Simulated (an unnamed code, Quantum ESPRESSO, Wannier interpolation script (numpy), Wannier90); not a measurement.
## Spin Hall response of honeycomb sheet of SbBi

How well does honeycomb sheet of SbBi turn a charge current into a spin current?

Calculated with the unnamed code; PBE, plane waves, spinors with spin–orbit coupling; Wannier interpolation.

Report form: the programs' logs are mostly left out.

### Step 1. The starting structure

The cell holds 2 atoms: 1 Sb and 1 Bi. Its edges and angles: a = 4.339 Å, b = 4.339 Å, c = 14.400 Å, α = 90.0°, β = 90.0°, γ = 120.0°. own sheet built from covalent radii, 13 A of vacuum; start for a relaxation. Vacuum lies along c.

 

### Step 2. Coarse relaxation

The built sheet is only a guess, so atoms and in-plane cell are relaxed first, cheaply: no spin–orbit coupling and a coarse mesh. The height of the cell is held.

Input file input.yaml:

```yaml
crystal:
  lattice:
    - [4.339435, 0.0, 0.0]
    - [-2.169718, 3.758061, 0.0]
    - [0.0, 0.0, 14.4]
  atoms:
    - { symbol: Sb, position: [0.33333333, 0.66666667, 0.54861111] }
    - { symbol: Bi, position: [0.66666667, 0.33333333, 0.45138889] }
kpoints:
  mp_grid: { grid: [5, 5, 1] }
scf:
  occupations: { method: fermi_dirac, width: 0.05 }
  max_iter: 100
hamiltonian:
  xc: pbe
relax:
  adjacent_minimum: "off"
  f_tol: 0.05
  max_steps: 40
  cell: { fix: [c, alpha, beta] }
```

The run is started by

```sh
$ dft run input.yaml --threads 4 --pin off --max-ram 10240MiB --backend cpu --events-out ev --progress --plain --runs-dir out
```

It took 3 s on 4 threads of Intel Xeon Platinum 8488C (Sapphire Rapids), shared host; peak memory 0.54 GiB.

The steps of the relaxation:

```
step  energy less that of the first step (eV)  largest force component (eV/Å)  pressure (GPa)  volume (Å³)
   1                                   0.0000                          1.8450            1.25       234.83
   2                                  -0.1416                          1.0732           -1.05       235.00
   3                                  -0.2312                          0.0781           -0.25       232.26
   4                                  -0.2363                          0.0394           -0.05       228.67
   5                                  -0.2374                          0.0102            0.01       226.42
  6*                                  -0.2369                          0.0102            0.01       226.42
```

Relaxation steps marked * repeat the geometry before them on a plane-wave basis chosen anew for their cell, so energy and pressure can jump there.

Forces are held to the 6 operations that the run works with; a distortion that breaks them can't arise in this run.

```
cell as run  before  after  change
      a (Å)   4.339  4.261  -1.8 %
      b (Å)   4.339  4.261  -1.8 %
```

The atoms that moved most (Å, along periodic axes as changes of fractional coordinates times the final cell, across vacuum about the mean position):

```
atom     dx     dy      dz  length
 Sb1  0.000  0.000   0.133   0.133
 Bi2  0.000  0.000  -0.133   0.133
```

Final coordinates:

```xyz
2
Lattice="4.2610 0.0000 0.0000 -2.1305 3.6902 0.0000 0.0000 0.0000 14.4000" Properties=species:S:1:pos:R:3
Sb    0.0000    2.4601    8.0331
Bi    2.1305    1.2301    6.3669
```

### Step 3. Relaxation

A finer mesh and a tighter force limit carry the relaxation on; a new start also renews the basis for the changed cell.

Input file input.yaml:

```yaml
crystal:
  lattice:
    - [4.2610307175, 2.835e-07, 0.0]
    - [-2.1305156043, 3.690160706, 0.0]
    - [0.0, 0.0, 14.4]
  atoms:
    - { symbol: Sb, position: [0.3333333333, 0.6666666667, 0.5578574311] }
    - { symbol: Bi, position: [0.6666666667, 0.3333333333, 0.4421425689] }
kpoints:
  mp_grid: { grid: [7, 7, 1] }
scf:
  occupations: { method: fermi_dirac, width: 0.05 }
  max_iter: 100
hamiltonian:
  xc: pbe
relax:
  adjacent_minimum: "off"
  f_tol: 0.01
  max_steps: 60
  cell: { fix: [c, alpha, beta] }
```

Run time: 3 s. Hardware: 4 threads; peak memory 0.54 GiB.

The steps of the relaxation:

```
step  energy less that of the first step (eV)  largest force component (eV/Å)  pressure (GPa)  volume (Å³)
   1                                   0.0000                          0.0268           -0.04       226.42
   2                                  -0.0003                          0.0788           -0.07       224.83
   3                                  -0.0006                          0.0193           -0.03       225.04
   4                                  -0.0007                          0.0017           -0.01       224.75
  5*                                  -0.0006                          0.0017           -0.01       224.75
```

Relaxation steps marked * repeat the geometry before them on a plane-wave basis chosen anew for their cell, so energy and pressure can jump there.

Forces are held to the 6 operations that the run works with; a distortion that breaks them can't arise in this run.

```
cell as run  before  after  change
      a (Å)   4.261  4.245  -0.4 %
      b (Å)   4.261  4.245  -0.4 %
```

The relaxed structure:

```xyz
2
Lattice="4.2453 0.0000 0.0000 -2.1226 3.6765 0.0000 0.0000 0.0000 14.4000" Properties=species:S:1:pos:R:3
Sb    0.0000    2.4510    8.0379
Bi    2.1226    1.2255    6.3621
```

### Step 4. The state with spin–orbit coupling

A spin Hall current needs spin–orbit coupling here, so the states are spinors from the start. The run fixes the density and the energy scale for the windows of the Wannier step. A path through the zone is solved too, as a test for the model.

Input file input.yaml:

```yaml
crystal:
  lattice:
    - [4.2452508542, 2.825e-07, 0.0]
    - [-2.1226256717, 3.676494944, 0.0]
    - [0.0, 0.0, 14.4]
  atoms:
    - { symbol: Sb, position: [0.3333333333, 0.6666666667, 0.5581881114] }
    - { symbol: Bi, position: [0.6666666667, 0.3333333333, 0.4418118886] }
kpoints:
  mp_grid: { grid: [6, 6, 1] }
  band_path:
    path:
      - [0.0, 0.0, 0.0]
      - [0.5, 0.0, 0.0]
      - [0.3333333333, 0.3333333333, 0.0]
      - [0.0, 0.0, 0.0]
    npoints: 15
scf:
  occupations: { method: fermi_dirac, width: 0.05 }
  n_extra_bands: 8
  max_iter: 120
hamiltonian:
  xc: pbe
magnetization:
  noncollinear: true
  spin_orbit: true
output:
  write_bands: true
  eigenvalues: true
checkpoint:
  write: ck
```

Run time: 10 s. Hardware: 4 threads; peak memory 1 GiB; 39 s of CPU time.

Read from the output:

| Item | Value |
| --- | --- |
| Fermi energy | 0.2234 eV |
| gap, the smaller of mesh and path | 0.38 eV |

The run, held to time reversal, converged; its Fermi energy lies at 0.22 eV on this program's zero.

### Step 5. Topological invariants

The run restarts from the converged density, follows the filled states over planes of the zone, and reads parities where the symmetry of the state allows it.

input.yaml, the sections that differ from step 4:

```yaml
kpoints:
  mp_grid: { grid: [6, 6, 1] }
checkpoint:
  read: ck
output:
  topological_invariants: true
# crystal, scf, hamiltonian, magnetization: as in step 4
```

Run time: 8.7 s. Hardware: 4 threads; peak memory 1.1 GiB.

Planes of the zone:

```
normal   place  result
    b3  centre   ν = 0
```

The Z₂ index is 0: no edge states are protected by time reversal.

### Step 6. The Wannier set

The dense sums are done on a tight-binding model made from this coarse mesh. The frozen window covers the Fermi energy, where the model has to be best; the outer window reaches high to give the trial orbitals states to project on.

Trial orbitals: Sb 5s, Sb 5p, Bi 6s and Bi 6p (16 spinor functions). The windows are counted from the Fermi energy of the run before: outer to 10.0 eV above it, frozen to 2.2 eV.

input.yaml, as its differences from that of step 5:

```diff
@@ -22,2 +22,10 @@
 output:
-  topological_invariants: true
+  wannier:
+    kmesh: [4, 4, 1]
+    projections:
+      - { species: Sb, l: s, shell: 5 }
+      - { species: Sb, l: p, shell: 5 }
+      - { species: Bi, l: s, shell: 6 }
+      - { species: Bi, l: p, shell: 6 }
+    seedname: w
+    disentanglement: { window: [-12.33, 10.23], frozen_window: [-12.33, 2.4] }
```

The job ended after 12 s (4 threads; peak memory 1.1 GiB).

The run warns that some states missed the solver's threshold; the test on the path below shows whether that reached the model.

The run wrote the overlaps, projections and energies for the next step.

### Step 7. Interpolation on dense meshes

Now the model is summed over the zone. Several meshes show the convergence; the finer ones use the symmetry of the state to skip equivalent points.

A script picks the subspace from the projections, lowers the spread by a short descent, and takes spin and orbital operators from the orthonormalised projections. Pairs of states closer than 0.02 eV are damped in the spin and orbital sums (the key broadening serves the optics alone). Meshes are rounded to multiples of the Wannier mesh, and the results are averaged over the point group, which imposes its zeros and equalities. The tops of the windows are set anew from the energies on the Wannier mesh. The cell holds 14.4 Å along the normal, vacuum included. Logs give S/cm of that cell; tables and results give the sheet's conductance, and components with a current or field along the normal have no meaning.

Input file berry.in:

```
seed = w
model = projections
fermi_energy = 0.22641
temperature = 100
threads = 4
meshes = 44 44 1  96 96 1  144 144 1
reduce_mesh = true
outer_window = -12.33 10.16
frozen_window = -12.33 2.68
subspace_iterations = 15
spread_steps = 150
start = atomic
broadening = 0.1
plane = -0.5 -0.5 -0.0  1 0 0  0 1 0
plane_points = 61
bands_file = bands.tsv
path = 0 0 0  0.5 -0 -0  0.33333333 0.33333333 -0  0 0 0
check_window = 1.69
```

The run is started by

```sh
$ python berry.py berry.in
```

Wall time 1.9 s (4 threads); peak memory 0.1 GiB; 3.6 s of CPU time.

The model misses the run's bands near the Fermi energy by more than 50 meV r.m.s. or 400 meV, so its sums are not taken as properties.

Read from the output:

* least singular value of the projections: 0.6009
* miss along the path near the Fermi energy, r.m.s.: 0.06123 eV
* miss along the path near the Fermi energy, largest: 0.1942 eV

### Step 8. What came out

| Item | Value |
| --- | --- |
| Hall conductivities | none obtained |

What this shows: No Hall value is taken from this chain: the model missed its limits, as told above.

[Logs and program files are shortened in this print: banners, set-up blocks, solver, clock and traceback lines can be left out without a mark of their own.]

[Logs are printed without paths, hosts, clocks, repeated set-up lines and the standing remarks that a program may print on its own settings, such as how far it seeks lower states.]

[Hosts, paths, dates, database ids (printed as entryN), source tags and the programs' standing remarks are cut or masked in the printed files.]

[Where a cell is said to come from a database of computed structures, the database is the Materials Project.]

[Lattice constants of own cells that a recipe calls measured were typed without a cited source.]

[This study's Quantum ESPRESSO runs used version 7.5.]
